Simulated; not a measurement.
# I(V) of Ag(100) / 5 layers LiF / Ag(100), part 2 of 2

Wanted: I(V), the biased transmission and the potential profile of Ag(100) / 5 layers LiF / Ag(100).

unnamed code; plane-wave DFT, PBE+D3(BJ), PAW files; relaxation of a short slab with its lowest layers held; PAW set soft_1 (the session's first sound run).

So far. Step 2 (Relaxation of a short slab): The largest force component on a free atom ends at 0.012 eV/Å, under the tolerance of 0.03, after 6 steps.

### Step 3. Current against voltage

Bulk layers are now laid under and over the relaxed middle, so that the leads repeat exactly. The density is solved on a 7×7 mesh with one point along the slab's normal, since vacuum closes the cell; the transmission takes a finer 18×18 mesh, because tunnelling weighs small parts of the zone. The current is taken at 300 K, and the energy step of 0.036 eV resolves that Fermi function; the density is filled with the wider smearing of 0.1 eV, which the coarser mesh needs. The outer part of each lead acts as a reservoir.

This step: plane-wave DFT, PBE, PAW files; density and current solved under bias between two reservoirs (Landauer), middle relaxed in a short slab, bulk layers laid on; PAW set soft_1.

System of this step: Ag(100) / 5 layers LiF / Ag(100). The cell holds 35 atoms: 25 Ag, 5 F and 5 Li. Cell: a = 2.889 Å, b = 2.889 Å, c = 74.288 Å, α = 90.0°, β = 90.0°, γ = 90.0°. It derives from LiF and Ag. Regions: left lead, 13 atoms (13 Ag); barrier, 10 atoms (5 F and 5 Li); right lead, 12 atoms (12 Ag). Vacuum lies along c.

File input.yaml:

```yaml
crystal:
  lattice:
    - [2.8893797293, 0.0, 0.0]
    - [0.0, 2.8893797293, 0.0]
    - [0.0, 0.0, 74.2884732971]
  atoms:
    - { symbol: Ag, position: [0.0, 0.0, 0.0942272696] }
    - { symbol: Ag, position: [0.5, 0.5, 0.1217295174] }
    - { symbol: Ag, position: [0.0, 0.0, 0.1492317651] }
    - { symbol: Ag, position: [0.5, 0.5, 0.1767340129] }
    - { symbol: Ag, position: [0.0, 0.0, 0.2042362607] }
    - { symbol: Ag, position: [0.5, 0.5, 0.2317385085] }
    - { symbol: Ag, position: [0.0, 0.0, 0.2592407563] }
    - { symbol: Ag, position: [0.5, 0.5, 0.2867430041] }
    - { symbol: Ag, position: [0.0, 0.0, 0.3142452518] }
    - { symbol: Ag, position: [0.5, 0.5, 0.3417474996] }
    - { symbol: Ag, position: [0.0, 0.0, 0.3692497474] }
    - { symbol: Ag, position: [0.5, 0.5, 0.3968960312] }
    - { symbol: Ag, position: [0.0, 0.0, 0.4241120309] }
    - { symbol: F, position: [0.0, 0.0, 0.4605511693] }
    - { symbol: Li, position: [0.5, 0.5, 0.4606629887] }
    - { symbol: F, position: [0.5, 0.5, 0.4872064713] }
    - { symbol: Li, position: [0.0, 0.0, 0.487209288] }
    - { symbol: F, position: [0.0, 0.0, 0.5138393536] }
    - { symbol: Li, position: [0.5, 0.5, 0.5138238353] }
    - { symbol: F, position: [0.5, 0.5, 0.5404524213] }
    - { symbol: Li, position: [0.0, 0.0, 0.5404286379] }
    - { symbol: F, position: [0.0, 0.0, 0.5670792236] }
    - { symbol: Li, position: [0.5, 0.5, 0.566947087] }
    - { symbol: Ag, position: [0.0, 0.0, 0.6035307355] }
    - { symbol: Ag, position: [0.5, 0.5, 0.6307502526] }
    - { symbol: Ag, position: [0.0, 0.0, 0.6582525004] }
    - { symbol: Ag, position: [0.5, 0.5, 0.6857547482] }
    - { symbol: Ag, position: [0.0, 0.0, 0.7132569959] }
    - { symbol: Ag, position: [0.5, 0.5, 0.7407592437] }
    - { symbol: Ag, position: [0.0, 0.0, 0.7682614915] }
    - { symbol: Ag, position: [0.5, 0.5, 0.7957637393] }
    - { symbol: Ag, position: [0.0, 0.0, 0.8232659871] }
    - { symbol: Ag, position: [0.5, 0.5, 0.8507682349] }
    - { symbol: Ag, position: [0.0, 0.0, 0.8782704826] }
    - { symbol: Ag, position: [0.5, 0.5, 0.9057727304] }
kpoints:
  mp_grid: { grid: [7, 7, 1] }
hamiltonian:
  xc: pbe
  pseudopotentials: { kind: paw, paw: { folder: soft_1 } }
scf:
  occupations: { method: fermi_dirac, width: 0.1 }
  max_iter: 80
output:
  current_voltage:
    leads: [[4, 6], [29, 31]]
    bias: [0.25, 0.5, 1.0]
    kmesh: [18, 18]
    de: 0.036
    electrode_ends: [12, 23]
  write_potential: true
  write_density: true
  volumetric_format: npy
  elf: true
```

Command:

```sh
dft run input.yaml --threads 4 --pin off --max-ram 15360MiB --backend cpu --events-out ev --progress --plain --runs-dir out
```

Numbers of over 12 decimals in the logs are rounded to 6 here.

What it wrote:

```text
[...]
Crystal: 35 atoms, lattice volume = 620.198 Å³
Basis set: ecut = 420 eV, 12045 PW (Γ)
Bands: 315, of which v1, the nominal top of the filled ones, is band 263 counted from 1 (262 counted from 0)
Symmetry: 8 space group operations
[...]
k-points: 10 of 49
[...]
SCF iter   1: F=—  HF=-194854.696066 eV  |F-HF|=—  |Δ(HF+E_count)|=         —  Δρ=7.28e-2  dr2=1.09e2  ethr=3.10e-3  ⟨swp⟩=6.0  Hψ=10878  notcnv=0  defer=133
[...]
SCF iter  12: F=-194844.438652 eV  HF=-194844.438652 eV  |F-HF|=2.04e-9  |Δ(HF+E_count)|=   3.16e-8  Δρ=1.87e-6  dr2=2.48e-8  ethr=1.90e-11  ⟨swp⟩=13.9  Hψ=14549  notcnv=0
SCF 1 converged in 12 iterations: F = -194844.438652 eV  dr2 = 2.48e-8
[...]
bias +0 V, iteration  1: dr2 7.07e-2 eV, mean Fermi level 11.8565 eV
bias +0 V, iteration  2: dr2 6.43e-3 eV, mean Fermi level 11.8521 eV
bias +0 V, iteration  3: dr2 4.05e-4 eV, mean Fermi level 11.8539 eV
bias +0 V, iteration  4: dr2 2.92e-5 eV, mean Fermi level 11.8538 eV
bias +0 V, iteration  5: dr2 3.74e-6 eV, mean Fermi level 11.8540 eV
bias +0 V, iteration  6: dr2 4.16e-7 eV, mean Fermi level 11.8540 eV
bias +0 V, iteration  7: dr2 1.98e-8 eV, mean Fermi level 11.8541 eV
bias +0.25 V, iteration  1: dr2 1.17e1 eV, mean Fermi level 11.8531 eV
bias +0.25 V, iteration  2: dr2 1.92e0 eV, mean Fermi level 11.8513 eV
bias +0.25 V, iteration  3: dr2 2.00e-2 eV, mean Fermi level 11.8505 eV
bias +0.25 V, iteration  4: dr2 2.86e-4 eV, mean Fermi level 11.8505 eV
bias +0.25 V, iteration  5: dr2 2.44e-5 eV, mean Fermi level 11.8504 eV
bias +0.25 V, iteration  6: dr2 2.95e-6 eV, mean Fermi level 11.8506 eV
bias +0.25 V, iteration  7: dr2 3.85e-7 eV, mean Fermi level 11.8505 eV
bias +0.25 V, iteration  8: dr2 2.89e-8 eV, mean Fermi level 11.8505 eV
bias +0.5 V, iteration  1: dr2 2.76e-6 eV, mean Fermi level 11.8470 eV
bias +0.5 V, iteration  2: dr2 1.10e-7 eV, mean Fermi level 11.8469 eV
bias +0.5 V, iteration  3: dr2 4.22e-8 eV, mean Fermi level 11.8469 eV
bias +1 V, iteration  1: dr2 9.11e-6 eV, mean Fermi level 11.8397 eV
bias +1 V, iteration  2: dr2 8.31e-7 eV, mean Fermi level 11.8398 eV
bias +1 V, iteration  3: dr2 2.98e-7 eV, mean Fermi level 11.8399 eV
bias +1 V, iteration  4: dr2 5.90e-8 eV, mean Fermi level 11.8399 eV
transmission: 263 of 2585 steps passed
transmission: 517 of 2585 steps passed
[...]
transmission: 2585 of 2585 steps passed
[...]
SCF converged after 12 iterations
Free energy (F): -194844.438652 eV
[...]
Internal energy: -194844.264558 eV  (E = F + TS)
E sigma→0 (E₀):  -194844.351605 eV
Entropy (-TS):   -0.174094 eV (-4.974 meV/atom)
Fermi energy:    11.850978 eV
[...]
--- Band table (eV; the first three rows and the last of 10) ---
  k-point 0: bands = [... 259 lower, 8.9873, 8.9873, 9.0275, 9.0275, 9.0493, 9.0493, 9.2421, 9.5194, ... 48 higher]
  k-point 1: bands = [... 259 lower, 8.9684, 8.9905, 8.9951, 9.0180, 9.2871, 9.5590, 10.0472, 10.3286, ... 48 higher]
  k-point 2: bands = [... 259 lower, 8.9429, 9.1306, 9.4767, 9.8538, 10.3172, 10.6889, 11.2707, 11.6094, ... 48 higher]
  k-point 9: bands = [... 259 lower, 14.0897, 14.4064, 14.4084, 14.4976, 14.6850, 14.9306, 15.0846, 15.0895, ... 48 higher]
--- Current–voltage curve ---
  leads      : [4, 6] from 7.00 to 27.43 and [29, 31] from 46.86 to 67.29 Å, reservoirs outside 20.00 and 54.29
  electrodes : end at 31.51 and 44.84 Å
  density    : 356 bands, filled at a thermal energy of 1.000e-1 eV; current at 300 K
  bias (V)   current (A)   every other point   every other energy   edges, levels   drop (V)   electrons moved   misfit (meV)   iterations
        +0      0.0000e0            0.0000e0             0.0000e0        0.0000e0     +0.000            0.00e0           68.4   7
     +0.25    1.6965e-12          1.5425e-12           1.6967e-12      1.8535e-15     +0.249           1.05e-3           67.7   8
      +0.5    3.3447e-12          3.0914e-12           3.3442e-12      1.0474e-16     +0.497           2.11e-3           67.0   3
        +1    6.7066e-12          6.2231e-12           6.7063e-12      2.7922e-16     +0.995           4.22e-3           65.8   4
  At 0 V the conductance is 6.8353e-12 S, 8.1874e7 S/m².
```

Run time: 8.2 min. Hardware: 4 threads of Intel Xeon Platinum 8488C (Sapphire Rapids), shared host; peak memory 5.5 GiB; 31 min of CPU time.

The column dr2 measures how far the density is from self-consistency, as an energy; F and HF (Harris–Foulkes) agree once it is small.

This run has no spin polarisation although its electron count is odd.

Numbers from this step:

* free energy: -194844.4387 eV
* energy at zero smearing: -194844.3516 eV
* Fermi energy: 11.85 eV
* conductance at 0 V: 81874193 S/m²
* conductance at 0 V per cell: 8.82e-8 G₀
* current at 0.25 V: 1.70e-12 A
* voltage drop at 0.25 V: 0.2486 V
* current at 0.5 V: 3.34e-12 A
* voltage drop at 0.5 V: 0.4972 V
* current at 1 V: 6.71e-12 A
* voltage drop at 1 V: 0.9946 V
* cell area: 8.349 Å²
* I/V at the lowest positive bias, per cell: 8.76e-8 G₀

Cell area 8.349 Å². Current through one cell, I against bias:

```tsv
bias (V)	current through one cell, I (pA)
0.000	0
0.250	1.70
0.500	3.34
1.000	6.71
```

Curves for up to five of the biases; the window between the two Fermi levels is ±V/2. The transmission per spin, zone mean by energy, zero at the mean Fermi level; read off at these points:

```tsv
energy (eV)	0 V	0.25 V	0.5 V	1 V
-0.792	-	-	-	9.4e-8
-0.720	-	-	-	9.3e-8
-0.648	-	-	-	9.0e-8
-0.540	-	-	8.7e-8	8.8e-8
-0.468	-	-	8.6e-8	8.4e-8
-0.396	-	8.4e-8	8.7e-8	8.5e-8
-0.324	-	8.5e-8	8.9e-8	8.5e-8
-0.252	8.6e-8	8.5e-8	8.2e-8	8.5e-8
-0.144	8.7e-8	8.6e-8	8.5e-8	8.6e-8
-0.072	8.8e-8	8.7e-8	8.6e-8	9.0e-8
-0.036	8.8e-8	8.8e-8	8.6e-8	8.4e-8
0.000	8.6e-8	8.8e-8	8.6e-8	8.5e-8
0.072	8.9e-8	8.7e-8	8.7e-8	8.6e-8
0.144	9.0e-8	8.7e-8	8.8e-8	8.7e-8
0.180	9.0e-8	8.8e-8	8.8e-8	8.7e-8
0.252	9.0e-8	8.9e-8	8.7e-8	8.8e-8
0.324	-	9.1e-8	9.0e-8	9.0e-8
0.396	-	9.3e-8	9.1e-8	9.2e-8
0.468	-	-	9.3e-8	9.2e-8
0.540	-	-	9.5e-8	9.4e-8
0.648	-	-	-	9.8e-8
0.720	-	-	-	1.0e-7
0.792	-	-	-	1.0e-7
```

Table of open channels of the leads at 0 V, zone mean by energy, zero at the Fermi level:

```tsv
energy (eV)	channels left	channels right
-0.288	0.892	0.892
-0.252	0.904	0.904
-0.216	0.904	0.904
-0.180	0.904	0.904
-0.144	0.904	0.904
-0.108	0.904	0.904
-0.072	0.892	0.904
-0.036	0.904	0.904
0.000	0.904	0.929
0.036	0.929	0.929
0.072	0.929	0.929
0.108	0.954	0.954
0.144	0.954	0.954
0.180	0.954	0.954
0.216	0.954	0.954
0.252	0.941	0.929
0.288	0.929	0.929
```

Hartree potential energy less that at 0 V, planar mean against z:

```tsv
z (Å)	0.25 V (eV)	0.5 V (eV)	1 V (eV)
0	-0.00291	-0.00534	-0.0129
2	0.0429	0.0865	0.172
4	0.0883	0.177	0.355
6	0.121	0.241	0.482
8	0.121	0.241	0.483
10	0.121	0.242	0.484
12	0.121	0.243	0.485
14	0.121	0.243	0.485
16	0.121	0.242	0.485
18	0.121	0.242	0.484
20	0.121	0.242	0.484
22	0.122	0.243	0.486
24	0.121	0.243	0.486
26	0.121	0.243	0.486
28	0.121	0.242	0.485
30	0.120	0.241	0.482
32	0.121	0.242	0.485
34	0.0883	0.177	0.354
36	0.0454	0.0907	0.182
38	-3.4e-4	-8.6e-4	-0.00142
40	-0.0460	-0.0922	-0.184
42	-0.0898	-0.180	-0.359
44	-0.126	-0.253	-0.506
46	-0.127	-0.254	-0.508
48	-0.128	-0.257	-0.513
50	-0.128	-0.257	-0.514
52	-0.128	-0.256	-0.512
54	-0.127	-0.255	-0.510
56	-0.126	-0.253	-0.506
58	-0.128	-0.255	-0.511
60	-0.129	-0.257	-0.514
62	-0.130	-0.259	-0.518
64	-0.129	-0.258	-0.515
66	-0.129	-0.257	-0.513
68	-0.128	-0.257	-0.514
70	-0.101	-0.201	-0.406
72	-0.0554	-0.110	-0.225
74	-0.00953	-0.0186	-0.0396
```

ELF in the ca plane at fractional y = 0.000, with atoms of Ag and F and Li within 0.2 Å of it. It is the smooth field of the valence electrons, not physical close to the nuclei.

Ten even steps from '0' (0.15 × 1e-1) to '9' (9.61 × 1e-1), each cell a mean:
```
11111357642111113566420277786128604777860385
11111244431111112344310157874000002678740010
11111122211111111222210024431000000244310000
11111111111111111111110000000000000000000000
11111111111111111111110001210000000012100000
11111233321111111233210146762000001467520000
11111345532111112455420268885114303788850142
11112468642111113587520377577149804865861597
```
Columns run along c (16.0 Å, from fractional 0.33 to 0.55 of the cell), rows up along a (2.9 Å). Atoms in or near the plane, at fractional coordinates: Ag at (0.37, 0.00), Ag at (0.42, 0.00), F at (0.46, 0.00), Li at (0.49, 0.00), F at (0.51, 0.00), Li at (0.54, 0.00).

Electrostatic potential energy in the ca plane at fractional y = 0.000, with atoms of Ag and F and Li within 0.2 Å of it. With pseudopotentials it is smooth inside the atoms' cores, unlike the true potential.

Ten even steps from '0' (-28 eV) to '9' (15 eV), each cell a mean:
```
84354279999963552699810188512697102885126960
97323589999984334899975799866899758998678996
99767899999998668999999999999999999999999999
99999999999999999999999999999999999999999999
99888999999999889999999999999999999999999999
98544799999986446899998999988999989998889999
95333379999963333799931499744798314996347982
84376269999953772599700078401586001784016950
```
Columns run along c (16.0 Å, from fractional 0.35 to 0.57 of the cell; values clipped at the 3rd and 97th percentile), rows up along a (2.9 Å). Atoms in or near the plane, at fractional coordinates: Ag at (0.37, 0.00), Ag at (0.42, 0.00), F at (0.46, 0.00), Li at (0.49, 0.00), F at (0.51, 0.00), Li at (0.54, 0.00), F at (0.57, 0.00).

Valence density in the ca plane at fractional y = 0.000, with atoms of Ag and F and Li within 0.2 Å of it. It is the smooth field of the valence electrons, not physical close to the nuclei.

Ten steps, logarithmic in the rise over the least value, from '0' (0 e/Å³) to '9' (21 e/Å³), each cell a mean:
```
04651157752046402577510258985200002589852100
00210124431012101344210136653100001356631000
00000001110000000111000012321111111123211111
00000000000000000000000001111011110111110111
00000000000000000000000011211111111112111111
00000013320000000233100124542100001245421000
02430146641034301466410257874100001478752000
15761258862167612688520269985200002589962100
```
Columns run along c (16.0 Å, from fractional 0.48 to 0.69 of the cell), rows up along a (2.9 Å). Atoms in or near the plane, at fractional coordinates: Li at (0.49, 0.00), F at (0.51, 0.00), Li at (0.54, 0.00), F at (0.57, 0.00), Ag at (0.60, 0.00), Ag at (0.66, 0.00).

The biased cycles converged, and the potential of a lead differs from one period to the next by at most 68 meV, more than the few hundredths of an eV wanted.

By hand: at 1 V the transmission averages 8.7e-8 per spin between −V/2 and V/2, so I ≈ G0 T V = 7.748×10⁻⁵ S × 8.7e-8 × 1 V = 6.7e-12 A, against 6.7e-12 A from the program's sum.

### Step 4. Slope of the curve

This step: plane-wave DFT, PBE, PAW files; density and current solved under bias between two reservoirs (Landauer), differences of the sweep; PAW set soft_1.

The dI/dV by differences by bias:

```tsv
bias (V)	dI/dV by differences (G0 a cell)
0.125	8.8e-8
0.375	8.5e-8
0.750	8.7e-8
```

### Step 5. Summary of results

| Item | Value |
| --- | --- |
| conductance at 0 V | 8.2e7 S/m² |
| current density at 0.25 V | 20320800 A/m² |
| current density at 0.5 V | 40063600 A/m² |
| current density at 1 V | 80333200 A/m² |
| voltage drop at 1 V | 0.995 V |

The junction passes 8.0e7 A/m² at 1 V and has a conductance of 8.2e7 S/m² at 0 V. With 8.8e-8 G0 per surface cell the junction is in the tunnelling regime. 99.5 % of the bias falls between the cuts in the two leads at 1 V, the rest at the reservoirs. I/V changes by a factor of 0.99 from 0.25 to 1 V: the curve is close to ohmic. The leads' potential fails to repeat by up to 68 meV, more than the few hundredths of an eV wanted. On every other k-point the current differs by up to 9.1 % (at 0.25 V), a sign, though no proof, that the mesh serves. A semilocal functional makes the barrier's gap too small, which is expected to leave the current too high. The LiF is strained by 1.5 % in plane.

[Logs are printed without paths, hosts, clocks, repeated set-up lines and the standing remarks that a program may print on its own settings, such as how far it seeks lower states.]

[Hosts, paths, dates, database ids (printed as entryN), source tags and the programs' standing remarks are cut or masked in the printed files.]
